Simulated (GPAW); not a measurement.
# 1T-FeBrI monolayer: simulated STM images

Aim: Tersoff-Hamann images of 1T-FeBrI monolayer at several biases.

Method: GPAW, PAW setups; layer in a repeated cell with vacuum, relaxation of atoms and in-plane cell, in the first sound run; inputs show where later runs differ, in GPAW 26.7.0.

**1. The starting structure**

The cell holds 3 atoms: 1 I, 1 Fe and 1 Br. Its edges and angles: a = 3.576 Å, b = 3.576 Å, c = 19.047 Å, α = 90.0°, β = 90.0°, γ = 120.0°. Vacuum lies along c.

**2. Relaxing the atoms**

The atoms are relaxed first, since the surface dipole, and with it the work function, follows the positions of the outer layers.

The input, run.py:

```python
import json
import numpy as np
from ase import Atoms
from ase.filters import FrechetCellFilter
from ase.optimize import BFGS
from gpaw import GPAW, PW

slab = Atoms(
    ['I', 'Fe', 'Br'],
    positions=[
        [1.78796, 1.03228, 8.00000],
        [0.00000, 0.00000, 9.68360],
        [-0.00000, 2.06455, 11.04679]],
    cell=[[3.57591, 0.0, 0.0], [-1.78796, 3.09683, 0.0], [0.0, 0.0, 19.0468]],
    pbc=[True, True, True],
    magmoms=[0.0, 4.0, 0.0])

slab.calc = GPAW(mode=PW(600), xc='PBE', kpts={'size': (9, 9, 1), 'gamma': True},
                 occupations={'name': 'fermi-dirac', 'width': 0.05}, nbands='160%',
                 convergence={'density': 1e-05}, maxiter=200,
                 symmetry={'tolerance': 1e-3}, txt='slab.txt')
result = {}
# The in-plane cell is free; stress needs a cell that repeats along all three vectors
path = []
opt = BFGS(FrechetCellFilter(slab, mask=[1, 1, 0, 0, 0, 1]), maxstep=0.2)
opt.attach(lambda: path.append((slab.get_potential_energy(), slab.positions.tolist(), slab.get_forces().tolist())))
result['relaxed'] = bool(opt.run(fmax=0.02, steps=45))
result['path'] = path
result['cell'] = slab.cell.tolist()
print('in-plane lattice', slab.cell.cellpar().round(4)[[0, 1, 5]])
energy = slab.get_potential_energy()
fermi = slab.calc.get_fermi_level()
v = slab.calc.get_electrostatic_potential().mean((0, 1)) - fermi
n = slab.calc.get_pseudo_density().mean((0, 1))
L = slab.cell[2, 2]
z = np.arange(len(v)) * L / len(v)
low, high = slab.positions[:, 2].min(), slab.positions[:, 2].max()
below, above = np.interp([low - 5.8, high + 5.8], z, v)
slopes = [np.interp(x, z, np.gradient(v, z)) for x in (low - 5.8, high + 5.8)]
eps = np.array([[slab.calc.get_eigenvalues(k, s) for k in range(len(slab.calc.get_ibz_k_points()))]
                for s in range(slab.calc.get_number_of_spins())]) - fermi
top, bottom = eps[eps < 0].max(), eps[eps > 0].min()
dipole = slab.get_dipole_moment()[2]
print(f'energy {energy:.4f} eV, Fermi level {fermi:.4f} eV, dipole {dipole:.5f} e A')
print(f'potential 5.8 A off the faces, from the Fermi level: lower {below:.4f} eV, upper {above:.4f} eV')
print(f'slope of the potential there: lower {slopes[0]:.5f}, upper {slopes[1]:.5f} eV/A')
print(f'nearest levels on the mesh: {top:.4f} and {bottom:.4f} eV')
print('magnetic moment', round(slab.get_magnetic_moment(), 3))
result.update(energy=energy, fermi=fermi, dipole=dipole, below=below, above=above, slopes=slopes, edges=[top, bottom],
              z=z.tolist(), v=v.tolist(), n=n.tolist(), positions=slab.positions.tolist(),
              forces=slab.get_forces(apply_constraint=False).tolist(), moments=slab.get_magnetic_moments().tolist())
json.dump(result, open('result.json', 'w'))
```

Launch:

```
$ OMP_NUM_THREADS=1 OPENBLAS_NUM_THREADS=1 python run.py
```

Output:

```text
Step          Energy          fmax
BFGS:    0      -12.390288        1.835694
BFGS:    1      -12.522223        1.555887
BFGS:    2      -12.833942        0.400931
BFGS:    3      -12.846652        0.254164
BFGS:    4      -12.852064        0.305190
BFGS:    5      -12.861278        0.326980
BFGS:    6      -12.873851        0.271632
BFGS:    7      -12.883333        0.133934
BFGS:    8      -12.885948        0.036575
BFGS:    9      -12.886104        0.010055
in-plane lattice [  3.9018   3.9018 120.0001]
energy -12.8744 eV, Fermi level -1.8835 eV, dipole -0.03751 e A
potential 5.8 A off the faces, from the Fermi level: lower 4.9853 eV, upper 5.1028 eV
slope of the potential there: lower -0.02700, upper -0.02701 eV/A
nearest levels on the mesh: -0.0448 and 0.0029 eV
magnetic moment 4.0
```

The job ended after 12 min (1 thread of AMD EPYC 7R32 (Zen 2), shared host; peak memory 0.52 GiB).

This step gave:

| Quantity | Value |
| --- | --- |
| dipole along the normal | -0.03751 e·Å |
| levels nearest the Fermi level on the mesh | -0.04484, 0.002853 eV from the Fermi level |
| site moments | 0.1465, 3.347, 0.1255 μB |
| sum of the site moments | 3.619 μB |

Table of electrostatic potential energy of an electron (without an applied field's), less the Fermi level, planar mean by z:

```
z (Å)  electrostatic potential energy of an electron (without an applied field's), less the Fermi level, planar mean (eV)
    0                                                                                                                5.04
    1                                                                                                                5.02
    2                                                                                                                4.99
    3                                                                                                                4.96
    4                                                                                                                4.94
    5                                                                                                                4.90
    6                                                                                                                4.72
    7                                                                                                                1.66
    8                                                                                                               -17.0
    9                                                                                                               -2.64
   10                                                                                                               -5.73
   11                                                                                                               -11.4
   12                                                                                                                2.88
   13                                                                                                                5.11
   14                                                                                                                5.18
   15                                                                                                                5.15
   16                                                                                                                5.13
   17                                                                                                                5.10
   18                                                                                                                5.07
```

The pseudo valence density, planar mean oscillates, so the rows of the table below give means over windows of 0.5 Å about each position, cut where the curve ends. Its maxima inside the range that stand out by 2 % of the span (Å: e/Å³): 7.58: 0.282, 8.47: 0.333, 9.70: 0.647, 10.58: 0.354. Its minima: 7.94: 0.145, 8.99: 0.278, 10.23: 0.328.

Pseudo valence density, planar mean against z; means over each step:

```csv
z (Å),"pseudo valence density, planar mean (e/Å³)"
4.0,2.4e-5
4.5,1.0e-4
5.0,4.7e-4
5.5,0.00211
6.0,0.00938
6.5,0.0401
7.0,0.143
7.5,0.261
8.0,0.187
8.5,0.308
9.0,0.304
9.5,0.524
10.0,0.447
10.5,0.343
11.0,0.316
11.5,0.281
12.0,0.132
12.5,0.0317
13.0,0.00642
13.5,0.00130
14.0,2.7e-4
14.5,5.8e-5
```

Site moment by atom:

| atom | site moment (μB) |
| --- | --- |
| I1 | 0.15 |
| Fe2 | 3.35 |
| Br3 | 0.13 |

The relaxation lowered the energy of the cell by 0.493 eV (energies extrapolated to zero smearing; the optimiser's log prints free energies). The largest force left on a free atom is 0.010 eV/Å.

**3. The slab's potential**

The work function is the vacuum plateau of the electrostatic potential less the Fermi level; a dipole layer lets the two faces have plateaus of their own.

This step: GPAW, PAW setups; slab in vacuum (GPAW 26.7.0).

The cell differs from the one that the last finished run ended in (c 19.047 → 19.096 Å).

The input, run.py:

```python
import json
import numpy as np
from ase import Atoms
from ase.dft.stm import STM
from gpaw import GPAW, PW

slab = Atoms(
    ['I', 'Fe', 'Br'],
    positions=[
        [1.95089, 1.12635, 8.00000],
        [0.00000, 0.00000, 9.67422],
        [0.00000, 2.25268, 11.09562]],
    cell=[[3.90176, 0.0, 0.0], [-1.95089, 3.37903, 0.0], [0.0, 0.0, 19.0956]],
    pbc=[True, True, False],
    magmoms=[0.0, 4.0, 0.0])

slab.calc = GPAW(mode=PW(400), xc='PBE', kpts={'size': (9, 9, 1), 'gamma': True},
                 occupations={'name': 'fermi-dirac', 'width': 0.05}, nbands='160%',
                 convergence={'density': 1e-05}, maxiter=200,
                 poissonsolver={'dipolelayer': 'xy'},
                 symmetry={'tolerance': 1e-3}, txt='slab.txt')
result = {}
energy = slab.get_potential_energy()
fermi = slab.calc.get_fermi_level()
v = slab.calc.get_electrostatic_potential().mean((0, 1)) - fermi
n = slab.calc.get_pseudo_density().mean((0, 1))
L = slab.cell[2, 2]
z = np.arange(len(v)) * L / len(v)
low, high = slab.positions[:, 2].min(), slab.positions[:, 2].max()
below, above = np.interp([low - 5.8, high + 5.8], z, v)
slopes = [np.interp(x, z, np.gradient(v, z)) for x in (low - 5.8, high + 5.8)]
eps = np.array([[slab.calc.get_eigenvalues(k, s) for k in range(len(slab.calc.get_ibz_k_points()))]
                for s in range(slab.calc.get_number_of_spins())]) - fermi
top, bottom = eps[eps < 0].max(), eps[eps > 0].min()
dipole = slab.get_dipole_moment()[2]
print(f'energy {energy:.4f} eV, Fermi level {fermi:.4f} eV, dipole {dipole:.5f} e A')
print(f'potential 5.8 A off the faces, from the Fermi level: lower {below:.4f} eV, upper {above:.4f} eV')
print(f'slope of the potential there: lower {slopes[0]:.5f}, upper {slopes[1]:.5f} eV/A')
print(f'nearest levels on the mesh: {top:.4f} and {bottom:.4f} eV')
print('magnetic moment', round(slab.get_magnetic_moment(), 3))
result.update(energy=energy, fermi=fermi, dipole=dipole, below=below, above=above, slopes=slopes, edges=[top, bottom],
              z=z.tolist(), v=v.tolist(), n=n.tolist(), positions=slab.positions.tolist(),
              forces=slab.get_forces(apply_constraint=False).tolist(), moments=slab.get_magnetic_moments().tolist())

# Images need the states of the whole zone, up to time reversal
slab.calc = slab.calc.fixed_density(symmetry={'point_group': False}, txt='states.txt', nbands='250%',
                                    convergence={'bands': 'CBM+1.8'})
stm = STM(slab)
result['stm'] = []
for bias in [-2.0, -1.0, 1.5]:
    height = high + 3.5
    current = stm.get_averaged_current(bias, height)
    x, y, h = stm.scan(bias, current)
    i, f = divmod(height / L * stm.ldos.shape[2], 1)
    I = abs((1 - f) * stm.ldos[:, :, int(i)] + f * stm.ldos[:, :, int(i) + 1])
    print(f'bias {bias} V: mean current at 3.5 A {current:.4e}, corrugation {np.ptp(h):.4f} A')
    result['stm'].append(dict(bias=bias, current=current, h=(h - high).tolist(), I=I.tolist()))
json.dump(result, open('result.json', 'w'))
```

Output:

```text
energy -12.7554 eV, Fermi level -1.8916 eV, dipole -0.02773 e A
potential 5.8 A off the faces, from the Fermi level: lower 4.8559 eV, upper 5.2351 eV
slope of the potential there: lower -0.00002, upper 0.00002 eV/A
nearest levels on the mesh: -0.0450 and 0.0031 eV
magnetic moment 4.0
bias -2.0 V: mean current at 3.5 A 9.1601e-06, corrugation 0.3850 A
bias -1.0 V: mean current at 3.5 A 2.1227e-06, corrugation 0.2699 A
bias 1.5 V: mean current at 3.5 A 1.8338e-05, corrugation 0.2750 A
```

Elapsed: 2.7 min, on 1 thread; peak memory 0.53 GiB.

This step gave:

```
dipole along the normal                    : -0.02773 e·Å
levels nearest the Fermi level on the mesh : -0.04505, 0.003149 eV from the Fermi level
upper work function                        : 5.235 eV
lower work function                        : 4.856 eV
site moments                               : 0.1458, 3.345, 0.1254 μB
corrugation -2                             : 0.3850 Å
corrugation -1                             : 0.2699 Å
corrugation 1.5                            : 0.2750 Å
sum of the site moments                    : 3.617 μB
```

Table of electrostatic potential energy of an electron (without an applied field's), less the Fermi level, planar mean by z:

| z (Å) | electrostatic potential energy of an electron (without an applied field's), less the Fermi level, planar mean (eV) |
| --- | --- |
| 0.0 | 5.05 |
| 0.5 | 4.86 |
| 1.0 | 4.86 |
| 1.5 | 4.86 |
| 2.0 | 4.86 |
| 2.5 | 4.86 |
| 3.0 | 4.86 |
| 3.5 | 4.86 |
| 4.0 | 4.86 |
| 4.5 | 4.85 |
| 5.0 | 4.85 |
| 5.5 | 4.82 |
| 6.0 | 4.69 |
| 6.5 | 4.14 |
| 7.0 | 1.79 |
| 7.5 | -6.76 |
| 8.0 | -17.0 |
| 8.5 | -7.84 |
| 9.0 | -2.64 |
| 9.5 | -7.54 |
| 10.0 | -5.90 |
| 10.5 | -4.11 |
| 11.0 | -11.3 |
| 11.5 | -4.87 |
| 12.0 | 2.78 |
| 12.5 | 4.73 |
| 13.0 | 5.13 |
| 13.5 | 5.21 |
| 14.0 | 5.23 |
| 14.5 | 5.23 |
| 15.0 | 5.23 |
| 15.5 | 5.24 |
| 16.0 | 5.24 |
| 16.5 | 5.24 |
| 17.0 | 5.24 |
| 17.5 | 5.24 |
| 18.0 | 5.24 |
| 18.5 | 5.24 |

Table of pseudo valence density, planar mean by z:

```
z (Å)  pseudo valence density, planar mean (e/Å³)
 0.00                                           0
 0.64                                           0
 1.27                                           0
 1.91                                           0
 2.55                                      9.0e-7
 3.18                                      1.4e-6
 3.82                                      1.3e-5
 4.46                                      8.0e-5
 5.30                                      9.9e-4
 5.94                                     0.00655
 6.58                                      0.0428
 7.21                                       0.212
 7.85                                       0.175
 8.49                                       0.334
 9.12                                       0.290
 9.76                                       0.629
10.40                                       0.333
11.03                                       0.304
11.67                                       0.258
12.31                                      0.0516
12.94                                     0.00678
13.58                                      9.1e-4
14.43                                      6.5e-5
15.06                                      8.3e-6
15.70                                      2.1e-6
16.34                                           0
16.97                                      7.0e-7
17.61                                           0
18.25                                           0
18.88                                           0
```

Tip height over the top atom over a1 and a2. Sample bias -2 V, constant current at the mean current 3.5 Å over the top atom.

Ten even steps from '_' (3.30 Å) to '@' (3.69 Å):
```
__..::--==++****####****++==--::..__
..::--==++####%%%%%%####++==--::....
::--==**##%%%%@@@@%%%%##**==--::....
--==++##%%@@@@@@@@@@%%##++==--::..::
==++##%%@@@@@@@@@@@@%%##++==::::::::
==**##%%@@@@@@@@@@%%##**==--::..::--
++**%%@@@@@@@@@@@@%%**++--::....::--
++##%%@@@@@@@@@@%%##++==::......::==
++##%%%%@@@@%%%%##++==--........--==
++**##%%%%%%##**++==--..______..--==
++**########**++==--..________..--==
==++++**++++==--::..__________..::--
============--::....________....::--
----------::::......______......::::
::::::::::::....................::::
..........::::::::------::::::::....
____....::::----========----::::....
____..::--====++++++++++====--::..__
```
Columns: a1 from 0 to 0.944; rows upwards: a2 from 0 to 0.944.

Local density of states summed over the bias window over a1 and a2. Sample bias -2 V, constant height 3.5 Å over the top atom.

Ten even steps from '_' (0.54 × 1e-5 arbitrary) to '@' (1.66 × 1e-5 arbitrary):
```
____..::----==++++++++==----::..____
__..::--==++****##****++==--::..____
..::--==++**##%%%%##**++==--::......
..--==++**%%%%@@%%%%**++==--........
::--++**%%@@@@@@@@%%**++--::........
--==**##%%@@@@@@%%##**==--..........
--++**%%@@@@@@@@%%**++--::........::
==++##%%%%@@%%%%##++==::..........::
==++**##%%%%##**++==::....____....::
==++**********++==::....______....::
--==++++++++==--::....________....::
----======----::....__________....::
::--------::......____________......
..::::::..........__________........
....................................
______..............................
______........::::::::::::........__
______....::----======----::....____
```
Columns: a1 from 0 to 0.944; rows upwards: a2 from 0 to 0.944.

Tip height over the top atom over a1 and a2. Sample bias -1 V, constant current at the mean current 3.5 Å over the top atom.

Ten even steps from '0' (3.38 Å) to '9' (3.65 Å):
```
001245666666542100
012356777776532100
123567888876532100
245678999876542111
456789999876542112
467899999876432123
567899998765322223
567899987653222223
567888876543211234
567777765431101134
566666653310000133
455555432210001223
443344322100001223
222222222110112222
111111122211222111
000011222333222110
000012333443332100
000124455555442100
```
Columns: a1 from 0 to 0.944; rows upwards: a2 from 0 to 0.944.

Local density of states summed over the bias window over a1 and a2. Sample bias -1 V, constant height 3.5 Å over the top atom.

Values in units of 1e-6 arbitrary, 12 rows by 16 columns, each cell a mean:
```
1.6 1.7 1.8 2.0 2.3 2.5 2.6 2.6 2.6 2.5 2.4 2.2 1.9 1.8 1.7 1.6
1.7 1.8 2.0 2.3 2.6 2.7 2.8 2.9 2.8 2.7 2.5 2.1 1.9 1.8 1.6 1.6
1.9 2.2 2.5 2.7 2.9 3.1 3.2 3.1 2.9 2.7 2.5 2.2 1.9 1.8 1.7 1.8
2.1 2.4 2.7 2.9 3.1 3.3 3.3 3.1 2.8 2.6 2.4 2.1 1.9 1.8 1.8 1.9
2.3 2.6 2.8 3.0 3.2 3.2 3.1 2.9 2.6 2.4 2.1 1.9 1.8 1.8 1.8 2.0
2.4 2.6 2.8 2.9 3.0 2.9 2.8 2.7 2.4 2.1 1.9 1.8 1.8 1.8 1.9 2.0
2.3 2.5 2.6 2.7 2.7 2.6 2.4 2.2 2.0 1.8 1.7 1.7 1.7 1.7 1.9 2.0
2.2 2.3 2.4 2.4 2.4 2.3 2.1 1.9 1.8 1.7 1.7 1.7 1.7 1.7 1.9 2.0
2.0 2.0 1.9 1.9 2.0 1.9 1.8 1.8 1.7 1.7 1.7 1.7 1.7 1.8 1.8 1.9
1.8 1.8 1.8 1.8 1.8 1.8 1.7 1.8 1.8 1.7 1.7 1.8 1.8 1.7 1.7 1.8
1.6 1.6 1.6 1.7 1.7 1.8 1.9 1.9 2.0 2.0 1.9 1.9 1.8 1.8 1.7 1.6
1.5 1.6 1.6 1.7 1.9 2.0 2.1 2.2 2.3 2.2 2.1 2.0 1.9 1.8 1.6 1.6
```
Columns: a1 from 0 to 0.944; rows upwards: a2 from 0 to 0.944.

Tip height over the top atom over a1 and a2. Sample bias 1.5 V, constant current at the mean current 3.5 Å over the top atom.

Ten even steps from '0' (3.37 Å) to '9' (3.65 Å):
```
012345566665543210
123456777776543210
234567888876543211
345678999876543212
356789999876532222
457899999875432223
567899998765322223
567899987654322234
567888876543222234
567777765432111234
556666554321111234
455555433211111233
344443322211112223
333332222211122222
222222222222222222
111112223333322211
000122334444332210
001233455555433210
```
Columns: a1 from 0 to 0.944; rows upwards: a2 from 0 to 0.944.

Local density of states summed over the bias window over a1 and a2. Sample bias 1.5 V, constant height 3.5 Å over the top atom.

Ten even steps from '_' (1.45 × 1e-5 arbitrary) to '@' (2.63 × 1e-5 arbitrary):
```
______..::--==++++++++==--::..______
____..::==++****##****++==::..______
__..::==++**##%%%%##**++==::..______
..::==++**##%%@@%%##**++==::....__..
::--++**##@@@@@@@@##**++--::........
::==**##%%@@@@@@%%##**==::..........
--++**%%@@@@@@@@%%**++--::........::
==++##%%%%@@%%%%##++==::..........::
==++**########**++==::............::
==++**********++==::....______....::
--==++++++++==--::....________....::
::--======--::::....__________....::
::::::::::::........________........
....................______..........
________............................
__________......................____
________......::::::::::::......____
________..::::--======--::::..______
```
Columns: a1 from 0 to 0.944; rows upwards: a2 from 0 to 0.944.

The potential is flat to 1.8e-5 eV/Å where it is read, so the vacuum is wide enough.

**4. Outcome**

| Property | Result |
| --- | --- |
| work function, upper and lower face | 5.235 and 4.856 eV |
| dipole along the normal | -0.0277 e Å |
| corrugation at -2 V | 0.385 Å |
| corrugation at -1 V | 0.270 Å |
| corrugation at 1.5 V | 0.275 Å |

In words: The corrugation at constant current is largest at -2 V, where the tip height varies by 0.38 Å over the cell. Negative sample bias images filled states, positive bias empty ones. The two faces differ by 0.38 eV, the step that the slab's dipole makes (e p/(ε0 A) gives 0.38 eV), so the dipole layer is needed. The images are of Tersoff-Hamann type: an s-wave tip, no tip-sample forces, heights closer than in a microscope. The starting lattice was a guess from atomic radii; the relaxation moved it by 9 %. The relaxation of atoms and cell ran in a fully periodic cell without the dipole layer, so the atoms of this polar layer felt a small spurious field. One magnetic start was tried; another order may lie lower. The layer's cell and atoms come from the relaxation; spin-orbit coupling and temperature are left out.

[Logs are printed without paths, hosts, clocks, repeated set-up lines and the standing remarks that a program may print on its own settings, such as how far it seeks lower states.]

[Hosts, paths, dates, database ids (printed as entryN), source tags and the programs' standing remarks are cut or masked in the printed files.]
